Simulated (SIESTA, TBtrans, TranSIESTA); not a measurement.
# Ag chain with one Cl atom in line (relaxed at zero bias, lead layers held): electron transport, part 5 of 5

Aim: the current through Ag chain with one Cl atom in line (relaxed at zero bias, lead layers held) as the bias grows, with the potential solved under bias. The current runs along the third cell vector; the first and last atoms are layers of the leads.

SIESTA 5.4.2, TranSIESTA 5.4.2 and TBtrans 5.4.2; LDA, numerical atomic orbitals (DZP), PseudoDojo norm-conserving files converted to PSML; Green functions with half-infinite leads (the session's first sound run).

So far, transmission at the Fermi level: step 5 (T(E) at 0 V) 0.215; step 11 (bias 0.4 V) 0.210; step 12 (bias 0.7 V) 0.200; step 15 (case bias reversed, bias -0.1 V) 0.215; step 16 (case bias reversed, bias -0.2 V) 0.214.

### 17. The open system under bias, case bias reversed, bias -0.4 V

This step: LDA, numerical atomic orbitals (DZP), PseudoDojo norm-conserving files converted to PSML; open system by non-equilibrium Green functions (TranSIESTA 5.4.2).

The bias moves on to -0.4 V from the last converged density.

Input file DEV.fdf:

```
SystemLabel DEV
NumberOfAtoms 11
NumberOfSpecies 2
%block ChemicalSpeciesLabel
  1 47 Ag
  2 17 Cl
%endblock ChemicalSpeciesLabel
LatticeConstant 1.0 Ang
%block LatticeVectors
  9.000000 0.000000 0.000000
  0.000000 9.000000 0.000000
  0.000000 0.000000 28.318600
%endblock LatticeVectors
AtomicCoordinatesFormat Ang
%block AtomicCoordinatesAndAtomicSpecies
  4.500000 4.500000 1.330000 1
  4.500000 4.500000 3.990000 1
  4.500000 4.500000 6.650000 1
  4.500000 4.500000 9.216335 1
  4.500000 4.500000 11.798749 1
  4.500000 4.500000 14.159300 2
  4.500000 4.500000 16.519851 1
  4.500000 4.500000 19.102265 1
  4.500000 4.500000 21.668600 1
  4.500000 4.500000 24.328600 1
  4.500000 4.500000 26.988600 1
%endblock AtomicCoordinatesAndAtomicSpecies
XC.Functional LDA
XC.Authors PW92
PAO.BasisSize DZP
PAO.EnergyShift 0.01 Ry
PAO.SplitNorm 0.15
Mesh.Cutoff 300 Ry
ElectronicTemperature 300 K
Spin non-polarized
MaxSCFIterations 120
SCF.MustConverge true
SCF.DM.Tolerance 0.002
SCF.H.Tolerance 0.03 eV
TS.SCF.DM.Tolerance 0.0001
TS.SCF.H.Tolerance 3.675e-04 Ry
SCF.Mixer.Method Pulay
SCF.Mixer.Weight 0.1
SCF.Mixer.History 4
WriteMullikenPop 1
%block kgrid.MonkhorstPack
  1 0 0 0.0
  0 1 0 0.0
  0 0 6 0.0
%endblock kgrid.MonkhorstPack
%block TS.Elecs
  Left
  Right
%endblock TS.Elecs
%block TS.Elec.Left
  HS ELEC.TSHS
  DM-init bulk
  chemical-potential Left
  semi-inf-direction -A3
  electrode-position 1
  bulk true
  Eta 0.0001 eV
  Out-of-core true
  tbt.Out-of-core false
%endblock TS.Elec.Left
%block TS.Elec.Right
  HS ELEC.TSHS
  DM-init bulk
  chemical-potential Right
  semi-inf-direction +A3
  electrode-position end -1
  bulk true
  Eta 0.0001 eV
  Out-of-core true
  tbt.Out-of-core false
%endblock TS.Elec.Right
%block TS.ChemPots
  Left
  Right
%endblock TS.ChemPots
%block TS.ChemPot.Left
  mu V/2
  contour.eq
    begin
      C-Left
      T-Left
    end
%endblock TS.ChemPot.Left
%block TS.Contour.C-Left
  part circle
  from -110.0 eV + V/2 to -10 kT + V/2
  points 40
  method g-legendre
%endblock TS.Contour.C-Left
%block TS.Contour.T-Left
  part tail
  from prev to inf
  points 10
  method g-fermi
%endblock TS.Contour.T-Left
%block TS.ChemPot.Right
  mu -V/2
  contour.eq
    begin
      C-Right
      T-Right
    end
%endblock TS.ChemPot.Right
%block TS.Contour.C-Right
  part circle
  from -110.0 eV - V/2 to -10 kT - V/2
  points 40
  method g-legendre
%endblock TS.Contour.C-Right
%block TS.Contour.T-Right
  part tail
  from prev to inf
  points 10
  method g-fermi
%endblock TS.Contour.T-Right
TS.Elecs.Neglect.Principal true
TS.Contours.Eq.Pole 2.5 eV
%block TS.Contours.nEq
  neq
%endblock TS.Contours.nEq
%block TS.Contour.nEq.neq
  part line
  from -|V|/2 - 5 kT to |V|/2 + 5 kT
  delta 0.02 eV
  method mid-rule
%endblock TS.Contour.nEq.neq
SaveElectrostaticPotential true
DM.UseSaveDM true
SolutionMethod transiesta
TS.Voltage -0.4 eV
TS.SCF.dQ.Converge false
TS.Contours.nEq.Eta 0.005 eV
```

Started as:

```bash
$ OMP_NUM_THREADS=1 mpirun -n 4 siesta DEV.fdf > reverse.scf-0.4.out
```

What it wrote:

```text
[...]
initatomlists: Number of atoms, orbitals, and projectors:     11   203   198
siesta: k-grid: Number of k-points = 4
ts: Voltage                                         =   -0.4000 Volts
Attempting to read DM, EDM from TSDE file... Succeeded...
InitMesh: MESH = 96 x 96 x 300 = 2764800
[...]
iscf     Eharris(eV)        E_KS(eV)     FreeEng(eV)     dDmax    Ef(eV) dHmax(eV)
[...]
ts-scf:    5   -50888.186858   -50888.188344   -50888.188344  0.000721 -4.631197  0.008221
ts-q:    82.775    56.639     0.343    56.639     0.332  0.890E-01
[...]
ts-q:    82.775    56.639     0.343    56.639     0.332  0.891E-01
ts-scf:    8   -50888.187541   -50888.187521   -50888.187521  0.000024 -4.631197  0.001142
[...]
SCF Convergence by DM+H criterion
max |DM_out - DM_in|         :     0.0000236683
max |H_out - H_in|      (eV) :     0.0011420185
     Q(TS) - Q(dev)          :     0.0890735667
SCF cycle converged after 8 iterations
Total charge                  [Q]  :    197.08907
Excess charge                [dQ]  :  8.90736E-02
siesta:         Total =  -42579.929925
siesta:         Fermi =      -4.631197
dhscf: Vacuum level (max, mean) =    0.607691    0.191115 eV
Job completed
```

It took 5.3 s on 4 MPI ranks of Arm Neoverse V2, shared host; peak memory 0.92 GiB.

Electrostatic, mean over the points within 1.5 Å of the atoms' projections. Table of potential energy less that at 0 V, bias -0.4 V by z:

```tsv
z (Å)	potential energy less that at 0 V, bias -0.4 V (eV)
0	-0.200
1	-0.193
2	-0.185
3	-0.178
4	-0.172
5	-0.166
6	-0.162
7	-0.161
8	-0.153
9	-0.169
10	-0.193
11	-0.171
12	-0.0991
13	-0.0326
14	-0.00764
15	0.00728
16	0.0588
17	0.139
18	0.190
19	0.162
20	0.138
21	0.146
22	0.154
23	0.160
24	0.167
25	0.175
26	0.183
27	0.191
28	0.199
```

The open region is not held to a fixed charge; it ends 0.089 electron over neutrality, which can shift levels.

### 18. Transmission and current under bias, case bias reversed, bias -0.4 V

This step: LDA, numerical atomic orbitals (DZP), PseudoDojo norm-conserving files converted to PSML; open system by non-equilibrium Green functions (TBtrans 5.4.2).

Input file TBT.fdf:

```
TS.Voltage -0.4 eV
%block TBT.k
  1 0 0 0.0
  0 1 0 0.0
  0 0 1 0.0
%endblock TBT.k
%block TBT.Contour.line
  from -2.0125 eV to 2.0125 eV
  delta 0.025 eV
  method mid-rule
%endblock TBT.Contour.line
TBT.T.Bulk true
TBT.DOS.Gf true
TBT.T.Eig 3
TBT.Elecs.Eta 0.0001 eV
TBT.DOS.A true
TBT.Current.Orb true
%include DEV.fdf
```

Started as:

```bash
$ OMP_NUM_THREADS=1 mpirun -n 4 tbtrans TBT.fdf > reverse.tbt-0.4.out
```

What it wrote:

```text
[set-up: chosen lines alone; mixer, timer, moment and ruler lines and repeats of a warning are left out throughout]
                           *  WELCOME TO TBtrans  *
reinit: Reading from file TBT.fdf
reinit: System Label: DEV
tbt: Number of transport k-points = 1
tbt: Electronic temperature (reference)             =  300.0000 K
tbt: Voltage                                        =   -0.4000 Volts
tbt:           >> Electrodes <<
tbt: >> Left
tbt:   Chemical shift                               =   -0.200000 eV
tbt:   Electronic temperature                       =  300.000000 K
[...]
tbt:   Chemical shift                               =    0.200000 eV
tbt:   Electronic temperature                       =  300.000000 K
tbt:   Electrode self-energy imaginary Eta          =  0.1000E-03 eV
ts:              >> TBtrans contour <<
 Left principal cell is perfect!
 Right principal cell is perfect!
Region (5): [A]-device
  [ 4 -- 8 ]
  [ 1 -- 3 ]
  [ 4 -- 5 ]
  [ 9 -- 11 ]
  [ 7 -- 8 ]
Region (4): [TRI] device region
tbt: [memory] sum of electrode and sparse: 689.332 kB
tbt: Estimated file size of DEV.TBT.nc: 3.419 MB
[...]
Currents (ensure entire Fermi function window):
Left -> Right, V [V] / I [A]: -.400000     V / -.325239E-05 A
Left -> Right, V [V] / P [W]: -.400000     V / -.607527E-06 W
```

The job ended after 1.4 s (4 MPI ranks; peak memory 0.21 GiB).

One spin; bias -0.4 V; set to 0 where a lead has no channel. Transmission against energy, zero at the mean Fermi level:

energy (eV), transmission and a bar:
```
   -2.000       1.74 ##################
   -1.900       1.98 ####################
   -1.800       2.42 #########################
   -1.725       2.94 ##############################
   -1.700       1.07 ###########
   -1.600       0.74 ########
   -1.500       0.00 
   -1.400       0.00 
   -1.300       0.00 
   -1.200       0.05 #
   -1.100       0.00 
   -1.000       0.00 
   -0.900       0.00 
   -0.800       0.03 
   -0.700       0.06 #
   -0.600       0.11 #
   -0.500       0.17 ##
   -0.400       0.22 ##
   -0.300       0.24 ##
   -0.250       0.25 ###
   -0.200       0.24 ##
   -0.100       0.23 ##
    0.000       0.21 ##
    0.100       0.19 ##
    0.200       0.17 ##
    0.300       0.16 ##
    0.400       0.15 ##
    0.500       0.15 #
    0.600       0.14 #
    0.700       0.14 #
    0.800       0.14 #
    0.900       0.14 #
    1.000       0.14 #
    1.100       0.15 ##
    1.200       0.15 ##
    1.300       0.16 ##
    1.400       0.16 ##
    1.500       0.17 ##
    1.600       0.18 ##
    1.700       0.18 ##
    1.800       0.19 ##
    1.900       0.20 ##
    2.000       0.21 ##
```

The current is -6.50 μA for both spins, so I/V is 0.210 G0. TBtrans prints one spin, half of that.

### 19. Side by side

Results by setting:

```tsv
bias (V)	current (A, both spins)
-0.4	-6.50e-6
-0.2	-3.32e-6
-0.1	-1.67e-6
0.1	1.67e-6
0.2	3.32e-6
0.4	6.50e-6
0.7	1.05e-5
```

The runs together. The transmission by energy, zero at the mean Fermi level:

```tsv
energy (eV)	-0.4 = 0.4	-0.2 = 0.2	-0.1	0.7
-2.000	1.74	1.71	1.70	1.87
-1.875	2.06	1.98	1.96	2.49
-1.800	2.42	2.25	2.22	0.949
-1.725	2.94	2.62	2.56	0.665
-1.650	0.900	2.94	2.88	0
-1.625	0.838	2.86	2.92	0
-1.600	0.737	0.946	2.87	0
-1.400	0	0	0	0.0934
-1.200	0.0542	0	0	0.119
-1.000	0	0	0.00413	0
-0.800	0.0251	0.0322	0.0333	0
-0.600	0.113	0.121	0.123	0.0843
-0.400	0.219	0.241	0.247	0.178
-0.250	0.246	0.264	0.269	0.212
-0.200	0.244	0.258	0.262	0.215
0.000	0.210	0.214	0.215	0.200
0.200	0.175	0.174	0.174	0.174
0.400	0.153	0.152	0.151	0.156
0.600	0.143	0.141	0.141	0.147
0.800	0.141	0.139	0.139	0.145
1.000	0.145	0.143	0.142	0.149
1.200	0.152	0.150	0.150	0.157
1.400	0.163	0.161	0.161	0.168
1.600	0.176	0.174	0.174	0.181
1.800	0.191	0.189	0.188	0.195
2.000	0.205	0.204	0.204	0.209
```

### 20. The I-V curve, case bias reversed

This step: LDA, numerical atomic orbitals (DZP), PseudoDojo norm-conserving files converted to PSML; open system by non-equilibrium Green functions (SIESTA post-processed).

Table of current through one cell, both spins by bias:

```tsv
bias (V)	self-consistent (μA)	from the zero-bias transmission (μA)
0.000	0	0
-0.100	-1.67	-1.67
-0.200	-3.32	-3.35
-0.400	-6.50	-6.72
```

### 21. Outcome

```yaml
conductance_first_run: 0.215 G₀
largest_force_component_left_on_a_free_atom_in_the_relaxation_shown_at_its_settings: 0.0460 eV/Å
current_at_0p7_v_first_run: 10.5 μA
current_at_minus_0p4_v_bias_reversed: -6.50 μA
```

The junction conducts 0.215 G0 at zero bias and carries 10.5 μA at 0.7 V. At ±0.4 V the two polarities carry the same current, as the symmetry of the junction demands. The junction passes 22 % of what the lead's channels allow. At 0.7 V the self-consistent current is 0.89 times what the zero-bias transmission gives. The leads are evenly spaced chains of single atoms, an idealisation: real ones can dimerise or buckle, and some carry moments. Of the session's 31 records, 13 are not shown: repeated electrode runs and relaxations, cycles of the same form as earlier ones, some side tests of settings, or summaries that rest on unsound runs.

[Logs are printed without paths, hosts, clocks, repeated set-up lines and the standing remarks that a program may print on its own settings, such as how far it seeks lower states.]

[Hosts, paths, dates, database ids (printed as entryN), source tags and the programs' standing remarks are cut or masked in the printed files.]

[The hand estimate by Mott's formula is printed only where it lies within 25 % of the full integral.]
